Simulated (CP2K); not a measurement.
# Inner-shell spectrum of naphthalene, part 3 of 3

Aim: the absorption lines of gas-phase naphthalene (C K edge), atom by atom, and how they depend on functional, basis and the core-level correction.

CP2K 2026.2; core excitations of naphthalene by linear-response TDDFT with core-valence separation.

So far. Step 6 (GW2X on another functional, C K edge): Against PBEh(45%) in aug-cc-pVDZ, the leading lines move by +4.31 eV (C1, to 285.59), +4.41 eV (C3, to 285.41) and +4.12 eV (C4, to 285.97). The next line of C1 over the strength cut lies 2.78 eV higher, against 1.83. Step 7 (Another basis, C K edge): Against PBEh(45%) in aug-cc-pVDZ, the leading lines move by -0.24 eV (C1, to 281.04), -0.15 eV (C3, to 280.85) and -0.13 eV (C4, to 281.72).

### Step 8. Full TDDFT, C K edge

Level of this step: core excitations by linear-response TDDFT with core-valence separation, all-electron GAPW, PBEh(45%) (CP2K).

Changed: the Tamm–Dancoff approximation dropped. The orbitals of the earlier run with this functional and basis are copied in, so most of the SCF is skipped.

run.inp reads:

```
&GLOBAL
  PROJECT mol
  RUN_TYPE ENERGY
  PRINT_LEVEL LOW
  PREFERRED_DIAG_LIBRARY SCALAPACK
&END GLOBAL
&FORCE_EVAL
  &DFT
    BASIS_SET_FILE_NAME EMSL_BASIS_SETS
    POTENTIAL_FILE_NAME POTENTIAL
    AUTO_BASIS RI_XAS MEDIUM
    CHARGE 0
    &MGRID
      CUTOFF 300
      REL_CUTOFF 50
      NGRIDS 5
    &END MGRID
    &QS
      METHOD GAPW
    &END QS
    &POISSON
      PERIODIC NONE
      PSOLVER WAVELET
    &END POISSON
    &SCF
      SCF_GUESS RESTART
      EPS_SCF 1.0E-07
      MAX_SCF 60
    &END SCF
    &XC
      &XC_FUNCTIONAL
        &HYB_GGA_XC_PBEH
          _BETA 0.45
        &END HYB_GGA_XC_PBEH
      &END XC_FUNCTIONAL
      &HF
        FRACTION 0.45
        &MEMORY
          MAX_MEMORY 6000
        &END MEMORY
      &END HF
    &END XC
    &XAS_TDP
      &DONOR_STATES
        DEFINE_EXCITED BY_INDEX
        ATOM_LIST 1 3 4
        STATE_TYPES 1s 1s 1s
        N_SEARCH 10
        LOCALIZE
      &END DONOR_STATES
      TAMM_DANCOFF F
      N_EXCITED 30
      GRID C 150 200
      &KERNEL
        RI_REGION 3
        &XC_FUNCTIONAL
          &HYB_GGA_XC_PBEH
            _BETA 0.45
          &END HYB_GGA_XC_PBEH
        &END XC_FUNCTIONAL
        &EXACT_EXCHANGE
          FRACTION 0.45
        &END EXACT_EXCHANGE
      &END KERNEL
    &END XAS_TDP
    &LOCALIZE
    &END LOCALIZE
  &END DFT
  &SUBSYS
    &CELL
      ABC 16 16 16
      PERIODIC NONE
    &END CELL
    &TOPOLOGY
      &CENTER_COORDINATES
      &END CENTER_COORDINATES
    &END TOPOLOGY
    &COORD
      C     2.279459    1.114868   -0.047021
      C     2.521428   -0.278326    0.043664
      C     1.466868   -1.167679    0.088955
      C     0.122793   -0.706849    0.045929
      C    -0.985993   -1.594308    0.090708
      C    -2.279457   -1.114869    0.047004
      C    -2.521429    0.278324   -0.043681
      C    -1.466869    1.167681   -0.088909
      C    -0.122793    0.706846   -0.045995
      C     0.985994    1.594311   -0.090662
      H     3.119927    1.808079   -0.081559
      H     3.547409   -0.645013    0.077410
      H     1.652824   -2.240640    0.158639
      H    -0.796389   -2.666753    0.160076
      H    -3.119926   -1.808077    0.081578
      H    -3.547410    0.645014   -0.077391
      H    -1.652823    2.240639   -0.158654
      H     0.796389    2.666752   -0.160091
    &END COORD
    &KIND C
      BASIS_SET aug-cc-pVDZ
      POTENTIAL ALL
    &END KIND
    &KIND H
      BASIS_SET aug-cc-pVDZ
      POTENTIAL ALL
    &END KIND
  &END SUBSYS
&END FORCE_EVAL
```

Command:

```sh
> OMP_NUM_THREADS=2 cp2k.psmp -i run.inp -o run.out
```

Numbers of over 12 decimals in the logs are rounded to 6 here.

The log of the run:

```text
 [... SCF ...]
 Total energy:                                              -385.512934
 [...]
  # Start of calculations for donor state of type 1s for atom   3 of kind C
    The following localized MO(s) have been associated with the donor state(s)
    based on the overlap with the components of a minimal STO basis:
                                             Spin   MO index     overlap(sum)
                                                1          7          0.96419
[...]
Mulliken population analysis retricted to the associated MO(s) yields:
                                                  Spin  MO index     charge
                                                     1         9      0.972
    Calculations done:
    First singlet XAS excitation energy (eV):                281.280575
  !===========================================================================!
  !     End of TDDFPT driven X-rays absorption spectroscopy calculations      !
  !===========================================================================!
 ENERGY| Total FORCE_EVAL ( QS ) energy [hartree]           -385.512934
```

Run time: 96 s. Hardware: 2 threads of Intel Xeon Platinum 8488C (Sapphire Rapids), shared host; peak memory 5.9 GiB.

Against PBEh(45%) in aug-cc-pVDZ, the leading lines stay where they were.

### Step 9. Scalar relativity, C K edge

Changed: relativity from none to ZORA.

run.inp reads:

```
&GLOBAL
  PROJECT mol
  RUN_TYPE ENERGY
  PRINT_LEVEL LOW
  PREFERRED_DIAG_LIBRARY SCALAPACK
&END GLOBAL
&FORCE_EVAL
  &DFT
    BASIS_SET_FILE_NAME EMSL_BASIS_SETS
    POTENTIAL_FILE_NAME POTENTIAL
    AUTO_BASIS RI_XAS MEDIUM
    CHARGE 0
    &MGRID
      CUTOFF 300
      REL_CUTOFF 50
      NGRIDS 5
    &END MGRID
    &QS
      METHOD GAPW
    &END QS
    &POISSON
      PERIODIC NONE
      PSOLVER WAVELET
    &END POISSON
    &SCF
      SCF_GUESS ATOMIC
      EPS_SCF 1.0E-07
      MAX_SCF 60
    &END SCF
    &RELATIVISTIC
      METHOD ZORA
      ZORA_TYPE MP
      TRANSFORMATION ATOM
    &END RELATIVISTIC
    &XC
      &XC_FUNCTIONAL
        &HYB_GGA_XC_PBEH
          _BETA 0.45
        &END HYB_GGA_XC_PBEH
      &END XC_FUNCTIONAL
      &HF
        FRACTION 0.45
        &MEMORY
          MAX_MEMORY 6000
        &END MEMORY
      &END HF
    &END XC
    &XAS_TDP
      &DONOR_STATES
        DEFINE_EXCITED BY_INDEX
        ATOM_LIST 1 3 4
        STATE_TYPES 1s 1s 1s
        N_SEARCH 10
        LOCALIZE
      &END DONOR_STATES
      TAMM_DANCOFF T
      N_EXCITED 30
      GRID C 150 200
      &KERNEL
        RI_REGION 3
        &XC_FUNCTIONAL
          &HYB_GGA_XC_PBEH
            _BETA 0.45
          &END HYB_GGA_XC_PBEH
        &END XC_FUNCTIONAL
        &EXACT_EXCHANGE
          FRACTION 0.45
        &END EXACT_EXCHANGE
      &END KERNEL
    &END XAS_TDP
    &LOCALIZE
    &END LOCALIZE
  &END DFT
  &SUBSYS
    &CELL
      ABC 16 16 16
      PERIODIC NONE
    &END CELL
    &TOPOLOGY
      &CENTER_COORDINATES
      &END CENTER_COORDINATES
    &END TOPOLOGY
    &COORD
      C     2.279459    1.114868   -0.047021
      C     2.521428   -0.278326    0.043664
      C     1.466868   -1.167679    0.088955
      C     0.122793   -0.706849    0.045929
      C    -0.985993   -1.594308    0.090708
      C    -2.279457   -1.114869    0.047004
      C    -2.521429    0.278324   -0.043681
      C    -1.466869    1.167681   -0.088909
      C    -0.122793    0.706846   -0.045995
      C     0.985994    1.594311   -0.090662
      H     3.119927    1.808079   -0.081559
      H     3.547409   -0.645013    0.077410
      H     1.652824   -2.240640    0.158639
      H    -0.796389   -2.666753    0.160076
      H    -3.119926   -1.808077    0.081578
      H    -3.547410    0.645014   -0.077391
      H    -1.652823    2.240639   -0.158654
      H     0.796389    2.666752   -0.160091
    &END COORD
    &KIND C
      BASIS_SET aug-cc-pVDZ
      POTENTIAL ALL
    &END KIND
    &KIND H
      BASIS_SET aug-cc-pVDZ
      POTENTIAL ALL
    &END KIND
  &END SUBSYS
&END FORCE_EVAL
```

The log of the run:

```text
[banner, memory and clock lines left out]
 [... set-up lines ...]
 [... banner ...]
 TOTAL NUMBERS AND MAXIMUM NUMBERS
  Total number of            - Atomic kinds:                                   2
                             - Atoms:                                         18
                             - Shell sets:                                   120
                             - Shells:                                       130
                             - Primitive Cartesian functions:                226
                             - Cartesian basis functions:                    322
                             - Spherical basis functions:                    302
  Maximum angular momentum of the orbital basis functions:                     2
 SCF PARAMETERS         Density guess:                                    ATOMIC
                        max_scf:                                              60
                        max_scf_history:                                       0
                        max_diis:                                              4
                        eps_scf:                                        1.00E-07
                        eps_scf_history:                                0.00E+00
                        eps_diis:                                       1.00E-01
                        eps_eigval:                                     1.00E-05
                        level_shift [a.u.]:                             0.000000
                        Mixing method:                           DIRECT_P_MIXING
                        No outer SCF
 Extrapolation method: initial_guess
 Number of electrons:                                                         68
 Number of occupied orbitals:                                                 34
 Number of molecular orbitals:                                                34
 Number of orbital functions:                                                302
 Number of independent orbital functions:                                    302
 SCF WAVEFUNCTION OPTIMIZATION
  Step     Update method      Time    Convergence         Total energy    Change
     1 P_Mix/Diag. 0.40E+00   65.1     1.7736E+05      -389.1752522384 -3.89E+02
     2 P_Mix/Diag. 0.40E+00   10.7     1.3192E+05      -385.7061716287  3.47E+00
 *** WARNING in pw/ps_wavelet_methods.F:234 :: Density non-zero on the ***
 *** edges of the unit cell: wrong results in WAVELET solver           ***
     3 P_Mix/Diag. 0.40E+00   10.8     1.3098E+05      -395.3572221474 -9.65E+00
 *** WARNING in pw/ps_wavelet_methods.F:234 :: Density non-zero on the ***
 *** edges of the unit cell: wrong results in WAVELET solver           ***
     4 P_Mix/Diag. 0.40E+00   10.8 68848.09270076      -420.0054711240 -2.46E+01
 *** WARNING in pw/ps_wavelet_methods.F:234 :: Density non-zero on the ***
 *** edges of the unit cell: wrong results in WAVELET solver           ***
[...]
*** WARNING in pw/ps_wavelet_methods.F:234 :: Density non-zero on the ***
 *** edges of the unit cell: wrong results in WAVELET solver           ***
[...]
*** WARNING in pw/ps_wavelet_methods.F:234 :: Density non-zero on the ***
 *** edges of the unit cell: wrong results in WAVELET solver           ***
    59 P_Mix/Diag. 0.40E+00   10.8  1849.87800781      -500.7350507970 -1.02E-01
 *** WARNING in pw/ps_wavelet_methods.F:234 :: Density non-zero on the ***
 *** edges of the unit cell: wrong results in WAVELET solver           ***
    60 P_Mix/Diag. 0.40E+00   10.9  1850.03746397      -500.6332759780  1.02E-01
  Leaving inner SCF loop after reaching    60 steps.
  Electronic density on regular grids:        -49.3017633143       18.6982366857
  Core density on regular grids:               68.0000000000       -0.0000000000
  Hard and soft densities (Lebedev):     -5939931.3515672209 -5939912.6533698905
  Total Rho_soft + Rho1_hard - Rho1_soft      -67.9999606451
  Total charge density (r-space):               0.0000393549
  Total Rho_soft + Rho0_soft (g-space):         0.0000392617
  Overlap energy of the core charge distribution:               1.85773e-05
  Self energy of the core charge distribution:               -302.411258
  Core Hamiltonian energy:                                    -58.380734
  Hartree energy:                                             136.589129
  Exchange-correlation energy:                                -10.214448
  Hartree-Fock Exchange energy:                              -166.795851
  GAPW| Exc from hard and soft atomic rho1:                   -19.788496
  GAPW| local Eh = 1 center integrals:                        -79.631637
  Total energy:                                              -500.633276
 *******************************************************************************
 *   ___                                                                       *
 *  /   \                                                                      *
 * [ABORT]                                                                     *
 *  \___/     SCF run NOT converged. To continue the calculation regardless,   *
 *    |             please set the keyword IGNORE_CONVERGENCE_FAILURE.         *
 *  O/|                                                                        *
 * /| |                                                                        *
 * / \                                                            qs_scf.F:702 *
 *******************************************************************************
```

Run time: 12 min. Hardware: 2 threads; peak memory 5.6 GiB.

No converged result was reached; the numbers in the log don't describe the system.

### Step 10. Another input, C K edge

In this try the input is made faulty on purpose, to show what that does.

run.inp reads:

```
&GLOBAL
  PROJECT mol
  RUN_TYPE ENERGY
  PRINT_LEVEL LOW
  PREFERRED_DIAG_LIBRARY SCALAPACK
&END GLOBAL
&FORCE_EVAL
  &DFT
    BASIS_SET_FILE_NAME EMSL_BASIS_SETS
    POTENTIAL_FILE_NAME POTENTIAL
    AUTO_BASIS RI_XAS MEDIUM
    CHARGE 0
    &MGRID
      CUTOFF 60
      REL_CUTOFF 50
      NGRIDS 5
    &END MGRID
    &QS
      METHOD GAPW
    &END QS
    &POISSON
      PERIODIC NONE
      PSOLVER WAVELET
    &END POISSON
    &SCF
      SCF_GUESS ATOMIC
      EPS_SCF 1.0E-07
      MAX_SCF 60
    &END SCF
    &XC
      &XC_FUNCTIONAL
        &HYB_GGA_XC_PBEH
          _BETA 0.45
        &END HYB_GGA_XC_PBEH
      &END XC_FUNCTIONAL
      &HF
        FRACTION 0.45
        &MEMORY
          MAX_MEMORY 6000
        &END MEMORY
      &END HF
    &END XC
    &XAS_TDP
      &DONOR_STATES
        DEFINE_EXCITED BY_INDEX
        ATOM_LIST 1 3 4
        STATE_TYPES 1s 1s 1s
        N_SEARCH 10
        LOCALIZE
      &END DONOR_STATES
      TAMM_DANCOFF T
      N_EXCITED 30
      GRID C 150 200
      &KERNEL
        RI_REGION 3
        &XC_FUNCTIONAL
          &HYB_GGA_XC_PBEH
            _BETA 0.45
          &END HYB_GGA_XC_PBEH
        &END XC_FUNCTIONAL
        &EXACT_EXCHANGE
          FRACTION 0.45
        &END EXACT_EXCHANGE
      &END KERNEL
    &END XAS_TDP
    &LOCALIZE
    &END LOCALIZE
  &END DFT
  &SUBSYS
    &CELL
      ABC 16 16 16
      PERIODIC NONE
    &END CELL
    &TOPOLOGY
      &CENTER_COORDINATES
      &END CENTER_COORDINATES
    &END TOPOLOGY
    &COORD
      C     2.279459    1.114868   -0.047021
      C     2.521428   -0.278326    0.043664
      C     1.466868   -1.167679    0.088955
      C     0.122793   -0.706849    0.045929
      C    -0.985993   -1.594308    0.090708
      C    -2.279457   -1.114869    0.047004
      C    -2.521429    0.278324   -0.043681
      C    -1.466869    1.167681   -0.088909
      C    -0.122793    0.706846   -0.045995
      C     0.985994    1.594311   -0.090662
      H     3.119927    1.808079   -0.081559
      H     3.547409   -0.645013    0.077410
      H     1.652824   -2.240640    0.158639
      H    -0.796389   -2.666753    0.160076
      H    -3.119926   -1.808077    0.081578
      H    -3.547410    0.645014   -0.077391
      H    -1.652823    2.240639   -0.158654
      H     0.796389    2.666752   -0.160091
    &END COORD
    &KIND C
      BASIS_SET aug-cc-pVDZ
      POTENTIAL ALL
    &END KIND
    &KIND H
      BASIS_SET aug-cc-pVDZ
      POTENTIAL ALL
    &END KIND
  &END SUBSYS
&END FORCE_EVAL
```

The log of the run:

```text
 [... SCF ...]
 Total energy:                                              -379.621358
 [...]
  # Start of calculations for donor state of type 1s for atom   3 of kind C
    The following localized MO(s) have been associated with the donor state(s)
    based on the overlap with the components of a minimal STO basis:
                                             Spin   MO index     overlap(sum)
                                                1          5          1.02340
[...]
Mulliken population analysis retricted to the associated MO(s) yields:
                                                  Spin  MO index     charge
                                                     1         8      0.972
    Calculations done:
    First singlet XAS excitation energy (eV):                281.681464
  !===========================================================================!
  !     End of TDDFPT driven X-rays absorption spectroscopy calculations      !
  !===========================================================================!
 ENERGY| Total FORCE_EVAL ( QS ) energy [hartree]           -379.621358
```

The job ended after 3.4 min (2 threads; peak memory 4.5 GiB).

The input has a fault: the plane-wave cutoff is far too low. Against PBEh(45%) in aug-cc-pVDZ, the leading lines move by +0.40 eV (C1, to 281.68), +7.54 eV (C3, to 288.54) and +6.25 eV (C4, to 288.10); the strength of C1's goes from 0.0482 to 0.0524. The next line of C1 over the strength cut lies 3.61 eV higher, against 1.83.

| atom | energy (eV) | states | strength, one atom |
| --- | --- | --- | --- |
| C1 (bonded to 2 C and H), 4 alike | 281.68 | 1 | 0.0524 |
|  | 285.29 | 1 | 0.0125 |
|  | 286.50 | 1 | 0.0033 |
|  | 287.04 | 1 | 0.0056 |
| C3 (bonded to 2 C and H), 4 alike | 288.54 | 1 | 0.0482 |
|  | 292.09 | 1 | 0.0021 |
|  | 292.21 | 1 | 0.0124 |
|  | 293.30 | 1 | 0.0034 |
| C4 (bonded to 3 C), 2 alike | 288.10 | 1 | 0.0563 |
|  | 290.94 | 1 | 0.0028 |
|  | 293.13 | 1 | 0.0023 |
|  | 294.41 | 1 | 0.0028 |

### Step 11. The C K edge level by level

```csv
level,exact exchange (%),C1 (eV),C3 (eV),C4 (eV)
PBEh(45%),45,281.28,281.00,281.85
PBEh(60%),60,285.37,285.13,285.94
PBEh(45%) + GW2X,45,286.96,286.78,287.40
PBEh(60%) + GW2X,60,285.59,285.41,285.97
```

Leading lines.

### Step 12. What came out

```
C 1s ionisation energy, PBEh(45%) + GW2X  : C1 291.82, C3 291.92 and C4 291.92 eV
C K edge, leading lines, PBEh(45%) + GW2X : C1 286.96 eV, C3 286.78 eV and C4 287.40 eV
```

What this shows: With GW2X the ionisation energy of C1 follows the functional less (291.82 and 291.92 eV) than the term value does (4.86 and 6.33 eV). At the C K edge the leading line of C1 moves from 281.3 eV (PBEh(45%)) to 285.4 eV (PBEh(60%)); with GW2X it lies at 287.0 eV (PBEh(45%)) and 285.6 eV (PBEh(60%)). At PBEh(45%) + GW2X the leading lines run from C3 (bonded to 2 C and H) to C4 (bonded to 3 C) over 0.62 eV. Lines are vertical, at one geometry, with no vibrational structure. GW2X ionisation energies and lines can be off by 1 to 2 eV either way, and a good line position may hide errors that cancel. These values hold no scalar relativity, about 0.1 eV for C 1s. Rydberg lines, and the discretised continuum above threshold, depend on the basis and the box.

[Banner, clock and machine lines of the logs are left out without a mark of their own.]

[Logs are printed without paths, hosts, clocks, repeated set-up lines and the standing remarks that a program may print on its own settings, such as how far it seeks lower states.]

[Hosts, paths, dates, database ids (printed as entryN), source tags and the programs' standing remarks are cut or masked in the printed files.]
